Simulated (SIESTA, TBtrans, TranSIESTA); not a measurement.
# 4 layers of NaF(001) between Nb(100) leads: electron transport, part 3 of 4

Wanted: T(E) and the current-voltage curve of 4 layers of NaF(001) between Nb(100) leads. The current runs along the third cell vector; the first and last atoms are layers of the leads.

SIESTA 5.4.2, TranSIESTA 5.4.2 and TBtrans 5.4.2; PBEsol, numerical atomic orbitals (SZP), PseudoDojo norm-conserving files converted to PSML; Green functions with half-infinite leads (the session's first sound run).

So far, transmission at the Fermi level: step 4 (transmission at zero bias) 0.00328. Also open channels of the lead: step 4 2.74.

## 5. The open system under bias, bias -0.3 V

This step: PBEsol, numerical atomic orbitals (SZP), PseudoDojo norm-conserving files converted to PSML; open system by non-equilibrium Green functions (TranSIESTA 5.4.2).

The lower lead's level is set to -0.15 eV and the upper one's to +0.15 eV. The run starts from the density of the voltage before, since a large jump in bias often fails to converge.

Input file DEV.fdf:

```
SystemLabel DEV
NumberOfAtoms 20
NumberOfSpecies 3
%block ChemicalSpeciesLabel
  1 41 Nb
  2 9 F
  3 11 Na
%endblock ChemicalSpeciesLabel
LatticeConstant 1.0 Ang
%block LatticeVectors
  3.320000 0.000000 0.000000
  0.000000 3.320000 0.000000
  0.000000 0.000000 30.160000
%endblock LatticeVectors
AtomicCoordinatesFormat Ang
%block AtomicCoordinatesAndAtomicSpecies
  0.000000 0.000000 0.830000 1
  1.660000 1.660000 2.490000 1
  0.000000 0.000000 4.150000 1
  1.660000 1.660000 5.810000 1
  0.000000 0.000000 7.470000 1
  1.660000 1.660000 9.130000 1
  1.660000 1.660000 11.630000 2
  0.000000 0.000000 11.630000 3
  0.000000 0.000000 13.930000 2
  1.660000 1.660000 13.930000 3
  1.660000 1.660000 16.230000 2
  0.000000 0.000000 16.230000 3
  0.000000 0.000000 18.530000 2
  1.660000 1.660000 18.530000 3
  0.000000 0.000000 21.030000 1
  1.660000 1.660000 22.690000 1
  0.000000 0.000000 24.350000 1
  1.660000 1.660000 26.010000 1
  0.000000 0.000000 27.670000 1
  1.660000 1.660000 29.330000 1
%endblock AtomicCoordinatesAndAtomicSpecies
XC.Functional GGA
XC.Authors PBEsol
PAO.BasisSize SZP
PAO.EnergyShift 0.01 Ry
PAO.SplitNorm 0.15
Mesh.Cutoff 300 Ry
ElectronicTemperature 300 K
Spin non-polarized
MaxSCFIterations 120
SCF.MustConverge true
SCF.DM.Tolerance 0.002
SCF.H.Tolerance 0.03 eV
TS.SCF.DM.Tolerance 0.0001
TS.SCF.H.Tolerance 3.675e-04 Ry
SCF.Mixer.Method Pulay
SCF.Mixer.Weight 0.05
SCF.Mixer.History 4
WriteMullikenPop 1
%block kgrid.MonkhorstPack
  8 0 0 0.0
  0 8 0 0.0
  0 0 2 0.0
%endblock kgrid.MonkhorstPack
%block TS.Elecs
  Left
  Right
%endblock TS.Elecs
%block TS.Elec.Left
  HS ELEC.TSHS
  DM-init bulk
  chemical-potential Left
  semi-inf-direction -A3
  electrode-position 1
  bulk true
  Eta 0.0001 eV
  Out-of-core true
  tbt.Out-of-core false
%endblock TS.Elec.Left
%block TS.Elec.Right
  HS ELEC.TSHS
  DM-init bulk
  chemical-potential Right
  semi-inf-direction +A3
  electrode-position end -1
  bulk true
  Eta 0.0001 eV
  Out-of-core true
  tbt.Out-of-core false
%endblock TS.Elec.Right
%block TS.ChemPots
  Left
  Right
%endblock TS.ChemPots
%block TS.ChemPot.Left
  mu V/2
  contour.eq
    begin
      C-Left
      T-Left
    end
%endblock TS.ChemPot.Left
%block TS.Contour.C-Left
  part circle
  from -80.0 eV + V/2 to -10 kT + V/2
  points 40
  method g-legendre
%endblock TS.Contour.C-Left
%block TS.Contour.T-Left
  part tail
  from prev to inf
  points 10
  method g-fermi
%endblock TS.Contour.T-Left
%block TS.ChemPot.Right
  mu -V/2
  contour.eq
    begin
      C-Right
      T-Right
    end
%endblock TS.ChemPot.Right
%block TS.Contour.C-Right
  part circle
  from -80.0 eV - V/2 to -10 kT - V/2
  points 40
  method g-legendre
%endblock TS.Contour.C-Right
%block TS.Contour.T-Right
  part tail
  from prev to inf
  points 10
  method g-fermi
%endblock TS.Contour.T-Right
TS.Elecs.Neglect.Principal true
TS.Contours.Eq.Pole 2.5 eV
%block TS.Contours.nEq
  neq
%endblock TS.Contours.nEq
%block TS.Contour.nEq.neq
  part line
  from -|V|/2 - 5 kT to |V|/2 + 5 kT
  delta 0.02 eV
  method mid-rule
%endblock TS.Contour.nEq.neq
Diag.ParallelOverK true
SaveElectrostaticPotential true
DM.UseSaveDM true
SolutionMethod transiesta
TS.Voltage -0.3 eV
TS.SCF.dQ.Converge false
TS.Contours.nEq.Eta 0.005 eV
```

Run with:

```sh
$ OMP_NUM_THREADS=1 mpirun -n 4 siesta DEV.fdf > main.scf-0.3.out
```

The program printed:

```text
[set-up: chosen lines alone; mixer, timer, moment and ruler lines and repeats of a warning are left out throughout]
                           *  WELCOME TO SIESTA  *
reinit: Reading from file DEV.fdf
reinit: System Label: DEV
Semicore shell(s) with  8 electrons included in the valence for Nb
Semicore shell(s) with  8 electrons included in the valence for Na
# WARNING: This information might be incomplete!
siesta: System type = bulk
initatomlists: Number of atoms, orbitals, and projectors:     20   224   300
redata: Spin configuration                          = none
redata: Mesh Cutoff                                 =   300.0000 Ry
redata: Max. number of SCF Iter                     =      120
Total number of electrons:   220.000000
siesta: k-grid: Number of k-points = 77
Electrode: Left has very few k-points in the semi-infinite direction, at least 20 is recommended.
ts: Voltage                                         =   -0.3000 Volts
ts: Electronic temperature                          =  300.000000 K
ts: Solution method                                 =    BTD
ts:           >> Electrodes <<
ts: >> Left
ts:   Semi-infinite direction for electrode         = negative wrt. E3
ts:   Chemical shift                                =   -0.150000 eV
ts:   Electronic temperature                        =  300.000000 K
ts:   Bulk H, S in electrode region                 =    T
ts: >> Right
ts:   Semi-infinite direction for electrode         = positive wrt. E3
ts:   Chemical shift                                =    0.150000 eV
ts:   Electronic temperature                        =  300.000000 K
ts:   Bulk H, S in electrode region                 =    T
ts:            >> Residual contour <<
ts:    Number of poles                              =   16
ts:    Number of poles                              =   16
ts:          >> Equilibrium contour <<
ts:         >> non-Equilibrium contour <<
 Left principal cell is perfect!
 Right principal cell is perfect!
Attempting to read DM, EDM from TSDE file... Succeeded...
                     *  WELCOME TO TRANSIESTA  *
InitMesh: MESH = 36 x 36 x 320 = 414720
InitMesh: Mesh cutoff (required, used) =   300.000   311.128 Ry
[...]
transiesta: Charge distribution, target =    220.00000
Total charge                  [Q]  :    219.98842
Device                        [D]  :    114.80627
Left                          [E1] :    50.78691
Left                 / device [C1] :     1.19757
Right                         [E2] :    50.78691
Right                / device [C2] :     1.19767
Other                         [O]  :      1.21309
Excess charge                [dQ]  : -1.15775E-02
ts-q:         D        E1        C1        E2        C2         dQ
ts-q:   115.095    50.787     0.655    50.787     1.423 -0.400E-01
[...]
iscf     Eharris(eV)        E_KS(eV)     FreeEng(eV)     dDmax    Ef(eV) dHmax(eV)
ts-scf:    1   -33464.980030   -33512.866779   -33512.866779  0.082240 -4.490169 35.912388
ts-q:   167.617    50.787     1.709    50.787  -104.880 -0.528E+02
ts-scf:    2   159468.805520    29499.876987    29499.876987 28.000196 -4.490169**********
ts-q:   115.746    50.787     1.765    50.787     1.786  0.208E+01
ts-scf:    3   -34852.326265   -33545.142001   -33545.142001 27.867915 -4.490169 38.234389
ts-q:   115.230    50.787     1.548    50.787     1.623  0.119E+01
ts-scf:    4   -33543.880717   -33553.650157   -33553.650157  0.123259 -4.490169 13.090080
ts-q:   115.013    50.787     1.400    50.787     1.577  0.777E+00
ts-scf:    5   -33543.469536   -33549.281434   -33549.281434  0.029979 -4.490169 13.525685
ts-q:   115.163    50.787     0.857    50.787     1.411  0.219E+00
ts-scf:    6   -33510.124730   -33531.711599   -33531.711599  0.070000 -4.490169 21.943209
ts-q:   251.996    50.787     1.813    50.787  -274.926 -0.138E+03
ts-scf:    7   976799.805178   297024.169972   297024.169972 40.491681 -4.490169**********
ts-q:   115.005    50.787     1.268    50.787     1.453  0.513E+00
ts-scf:    8   -34637.843449   -33542.940563   -33542.940563 40.484522 -4.490169 16.610296
ts-q:   114.912    50.787     1.104    50.787     1.464  0.267E+00
ts-scf:    9   -33534.794854   -33539.129525   -33539.129525  0.022465 -4.490169 16.352012
ts-q:   115.093    50.787     1.213    50.787     1.518  0.611E+00
ts-scf:   10   -33549.169571   -33544.495661   -33544.495661  0.027464 -4.490169 15.847848
ts-q:   115.078    50.787     1.197    50.787     1.470  0.532E+00
ts-scf:   11   -33539.567950   -33542.161083   -33542.161083  0.020812 -4.490169 17.836125
ts-q:   374.164    50.787     1.184    50.787  -518.677 -0.261E+03
ts-scf:   12  3479054.539824  1115515.701163  1115515.701163 82.745117 -4.490169**********
ts-q:   114.989    50.787     1.258    50.787     1.455  0.490E+00
[... 89 further cycles ...]
ts-scf:  102   -33538.573493   -33538.598154   -33538.598154  0.000132 -4.490169  0.028045
ts-q:   114.807    50.787     1.197    50.787     1.197 -0.112E-01
ts-scf:  103   -33538.656765   -33538.627147   -33538.627147  0.000159 -4.490169  0.020132
ts-q:   114.808    50.787     1.197    50.787     1.197 -0.109E-01
ts-scf:  104   -33538.626907   -33538.626980   -33538.626980  0.000082 -4.490169  0.007581
ts-q:   114.807    50.787     1.197    50.787     1.197 -0.126E-01
ts-scf:  105   -33538.577087   -33538.602500   -33538.602500  0.000315 -4.490169  0.014857
ts-q:   114.807    50.787     1.197    50.787     1.198 -0.115E-01
ts-scf:  106   -33538.632624   -33538.617290   -33538.617290  0.000320 -4.490169  0.010326
ts-q:   114.808    50.787     1.197    50.787     1.197 -0.112E-01
ts-scf:  107   -33538.618311   -33538.617697   -33538.617697  0.000042 -4.490169  0.013065
ts-q:   114.807    50.787     1.197    50.787     1.197 -0.118E-01
ts-scf:  108   -33538.611326   -33538.614675   -33538.614675  0.000066 -4.490169  0.012958
ts-q:   114.807    50.787     1.197    50.787     1.197 -0.115E-01
ts-scf:  109   -33538.615698   -33538.615133   -33538.615133  0.002385 -4.490169  0.024000
ts-q:   114.807    50.787     1.197    50.787     1.197 -0.117E-01
ts-scf:  110   -33538.607521   -33538.611375   -33538.611375  0.002338 -4.490169  0.003440
ts-q:   114.808    50.787     1.197    50.787     1.197 -0.113E-01
ts-scf:  111   -33538.625995   -33538.618571   -33538.618571  0.000075 -4.490169  0.006299
ts-q:   114.807    50.787     1.197    50.787     1.197 -0.113E-01
ts-scf:  112   -33538.620209   -33538.619371   -33538.619371  0.000115 -4.490169  0.004360
ts-q:   114.807    50.787     1.197    50.787     1.197 -0.118E-01
ts-scf:  113   -33538.604286   -33538.611972   -33538.611972  0.000075 -4.490169  0.003847
SCF Convergence by DM+H criterion
max |DM_out - DM_in|         :     0.0000748996
max |H_out - H_in|      (eV) :     0.0038474957
     Q(TS) - Q(dev)          :    -0.0117598653
SCF cycle converged after 113 iterations
[...]
siesta: E_KS(eV) =           -27959.0881
[...]
Max    1.281068    constrained
[...]
Max    1.281068    constrained
[...]
transiesta: Charge distribution, target =    220.00000
Total charge                  [Q]  :    219.98824
Device                        [D]  :    114.80731
Left                          [E1] :    50.78691
Left                 / device [C1] :     1.19668
Right                         [E2] :    50.78691
Right                / device [C2] :     1.19734
Other                         [O]  :      1.21309
Excess charge                [dQ]  : -1.17599E-02
[...]
siesta: Final energy (eV):
siesta:  Band Struct. =   -5966.973407
siesta:       Kinetic =   10717.766019
siesta:       Hartree =    6518.124191
siesta:         Edftu =       0.000000
siesta:       Eso     =       0.000000
siesta:    Ext. field =       0.000000
siesta:         Exch. =   -5158.435923
siesta:         Corr. =    -402.571309
siesta:     Bulk bias =       0.000000
siesta:   Exch.-corr. =   -5561.007231
siesta:  Ion-electron =  -24874.498511
siesta:       Ion-ion =  -14759.472545
siesta:       Ekinion =       0.000000
siesta: D3 dispersion =       0.000000
siesta:         Total =  -27959.088077
ts:         E-dN  =      -0.420843
ts:     Band Stru =   -3110.070054
ts:       Kinetic =    6808.212189
ts:      Ion-elec =  -26544.468576
ts:         Total =  -33538.611972
siesta:         Fermi =      -4.490169
siesta: Atomic forces (eV/Ang):
siesta:      1    0.000000   -0.000000    0.009734
siesta:      2   -0.000007    0.000006   -0.196399
siesta:      3   -0.000066    0.000028   -0.083266
siesta:      4    0.001678    0.000926    1.095769
siesta:      5    0.000541   -0.000929    0.421116
siesta:      6   -0.002168   -0.000111   -1.253785
siesta:      7    0.000022   -0.000006   -0.346380
siesta:      8   -0.000009    0.000080   -0.399761
siesta:      9   -0.000019   -0.000160   -0.009455
siesta:     10   -0.000356    0.000343    0.125658
siesta:     11   -0.000130    0.000075   -0.081140
siesta:     12    0.000137    0.000068   -0.048451
siesta:     13    0.000006    0.000020    0.289523
siesta:     14    0.000032   -0.000140    0.445487
siesta:     15    0.000498   -0.000320    1.281068
siesta:     16   -0.000076   -0.000153   -0.414130
siesta:     17   -0.000077    0.000031   -1.101803
siesta:     18   -0.000010    0.000256    0.139679
siesta:     19    0.000004   -0.000013    0.149289
siesta:     20    0.000000    0.000000    0.020896
siesta: ----------------------------------------
siesta:    Tot   -0.000000    0.000000    0.043648
[...]
WARNING: BASIS_ENTHALPY and BASIS_HARRIS_ENTHALPY files are deprecated. They will be removed in future releases.
[...]
Mulliken Atomic Populations:
Atom #   charge [q] valence [e]  Species
     1     0.000065   12.999935  Nb
     2     0.001932   12.998068  Nb
     3     0.008712   12.991288  Nb
     4    -0.002505   13.002505  Nb
     5     0.071775   12.928225  Nb
     6    -0.112730   13.112730  Nb
     7    -0.295255    7.295255  F
     8     0.370976    8.629024  Na
     9    -0.343867    7.343867  F
    10     0.308463    8.691537  Na
    11    -0.343702    7.343702  F
    12     0.307037    8.692963  Na
    13    -0.295290    7.295290  F
    14     0.369569    8.630431  Na
    15    -0.113234   13.113234  Nb
    16     0.071937   12.928063  Nb
    17    -0.002819   13.002819  Nb
    18     0.008704   12.991296  Nb
    19     0.001927   12.998073  Nb
    20     0.000065   12.999935  Nb
--------------------
 Total     0.011760
[...]
Job completed
Job completed
```

Elapsed: 11 min, on 4 MPI ranks of Arm Neoverse V2, shared host; peak memory 0.96 GiB.

This step gave:

```yaml
excess_charge_of_the_open_region: -0.0118 e
```

Electrostatic, planar mean. Potential energy less that at 0 V, bias -0.3 V against z:

z (Å), potential energy less that at 0 V, bias -0.3 V (eV) and a bar from the least value:
```
        0     -0.150 
        1     -0.150 
        2     -0.150 
        3     -0.150 
        4     -0.150 
        5     -0.151 
        6     -0.151 
        7     -0.150 
        8     -0.149 
        9     -0.149 
       10     -0.149 
       11     -0.116 ###
       12     -0.075 #######
       13     -0.015 #############
       14      0.036 ##################
       15      0.086 #######################
       16      0.127 ###########################
       17      0.148 #############################
       18      0.159 ##############################
       19      0.158 ##############################
       20      0.150 #############################
       21      0.147 #############################
       22      0.146 #############################
       23      0.148 #############################
       24      0.147 #############################
       25      0.148 #############################
       26      0.149 #############################
       27      0.150 #############################
       28      0.150 #############################
       29      0.151 #############################
       30      0.151 #############################
```

The open region is not held to a fixed charge; it ends 0.012 electron under neutrality, which is small. Between means over 1.5 Å inside either lead (below z = 9.1 and above 21.0 Å) the potential energy changes by 98.6 % of the bias. The potential in the middle of the channel lies nearer to the level of the second (high z) lead than halfway; the runs don't show the cause.

## 6. Transmission and current under bias, bias -0.3 V

This step: PBEsol, numerical atomic orbitals (SZP), PseudoDojo norm-conserving files converted to PSML; open system by non-equilibrium Green functions (TBtrans 5.4.2).

The transmission is formed anew from the Hamiltonian under bias, and the current is its integral weighted by the difference of the leads' Fermi functions.

Input file TBT.fdf:

```
TS.Voltage -0.3 eV
%block TBT.k
  16 0 0 0.0
  0 16 0 0.0
  0 0 1 0.0
%endblock TBT.k
%block TBT.Contour.line
  from -1.02 eV to 1.02 eV
  delta 0.04 eV
  method mid-rule
%endblock TBT.Contour.line
TBT.T.Bulk true
TBT.DOS.Gf true
TBT.T.Eig 0
TBT.Elecs.Eta 0.0001 eV
%include DEV.fdf
```

Run with:

```sh
$ OMP_NUM_THREADS=1 mpirun -n 4 tbtrans TBT.fdf > main.tbt-0.3.out
```

The program printed:

```text
[set-up: chosen lines alone; mixer, timer, moment and ruler lines and repeats of a warning are left out throughout]
                           *  WELCOME TO TBtrans  *
reinit: Reading from file TBT.fdf
reinit: System Label: DEV
tbt: Number of transport k-points = 130
tbt: Electronic temperature (reference)             =  300.0000 K
tbt: Voltage                                        =   -0.3000 Volts
tbt:           >> Electrodes <<
tbt: >> Left
tbt:   Chemical shift                               =   -0.150000 eV
tbt:   Electronic temperature                       =  300.000000 K
tbt:   Electrode self-energy imaginary Eta          =  0.1000E-03 eV
tbt: >> Right
tbt:   Chemical shift                               =    0.150000 eV
tbt:   Electronic temperature                       =  300.000000 K
tbt:   Electrode self-energy imaginary Eta          =  0.1000E-03 eV
ts:              >> TBtrans contour <<
 Left principal cell is perfect!
 Right principal cell is perfect!
Region (12): [A]-device
  [ 5 -- 16 ]
  [ 1 -- 4 ]
  [ 17 -- 20 ]
  [ 12 -- 16 ]
Region (3): [TRI] device region
tbt: [memory] sum of electrode and sparse: 4.795 MB
tbt: Estimated file size of DEV.TBT.nc: 5.750 MB
[...]
Currents (ensure entire Fermi function window):
Left -> Right, V [V] / I [A]: -.300000     V / -.119809E-07 A
Left -> Right, V [V] / P [W]: -.300000     V / -.242093E-08 W
```

Run time: 29 s. Hardware: 4 MPI ranks; peak memory 0.18 GiB.

Numbers from this step:

```yaml
transmission_at_the_fermi_level: 0.002569
current: -2.40e-8 A, both spins
```

One spin; bias -0.3 V. The transmission by energy, zero at the mean Fermi level:

energy (eV), log10 transmission and a bar from the least value:
```
   -1.000       -4.6 #
   -0.960       -4.6 
   -0.880       -4.4 ##
   -0.840       -4.5 #
   -0.800       -4.5 #
   -0.720       -4.4 ##
   -0.680       -4.3 ##
   -0.640       -4.2 ####
   -0.560       -4.0 ######
   -0.520       -4.1 ####
   -0.440       -4.1 #####
   -0.400       -3.9 ######
   -0.360       -4.1 #####
   -0.280       -3.9 ######
   -0.240       -3.6 #########
   -0.200       -3.1 #############
   -0.120       -3.4 ###########
   -0.080       -3.4 ##########
   -0.040       -3.4 ###########
    0.000       -2.6 ##################
    0.040       -3.0 ##############
    0.080       -3.4 ##########
    0.120       -3.6 #########
    0.200       -2.2 #####################
    0.240       -2.3 ####################
    0.280       -2.0 #######################
    0.320       -1.8 ########################
    0.360       -1.9 #######################
    0.400       -2.0 #######################
    0.440       -2.0 ######################
    0.520       -2.5 ##################
    0.560       -2.0 #######################
    0.640       -1.4 ############################
    0.680       -1.3 ############################
    0.720       -1.4 ############################
    0.800       -1.4 ############################
    0.840       -1.4 ############################
    0.880       -1.3 #############################
    0.960       -1.2 ##############################
    1.000       -1.2 ##############################
```

The current is -24.0 nA for both spins, so I/V is 0.00103 G0. TBtrans prints one spin, half of that. One point of the energy grid, at -0.00 eV, carries about 33 % of the thermally weighted sum, so the grid doesn't resolve T(E) there and the value is uncertain.

(Part 3 of 4 ends here.)

[Logs are printed without paths, hosts, clocks, repeated set-up lines and the standing remarks that a program may print on its own settings, such as how far it seeks lower states.]

[Hosts, paths, dates, database ids (printed as entryN), source tags and the programs' standing remarks are cut or masked in the printed files.]

[The hand estimate by Mott's formula is printed only where it lies within 25 % of the full integral.]
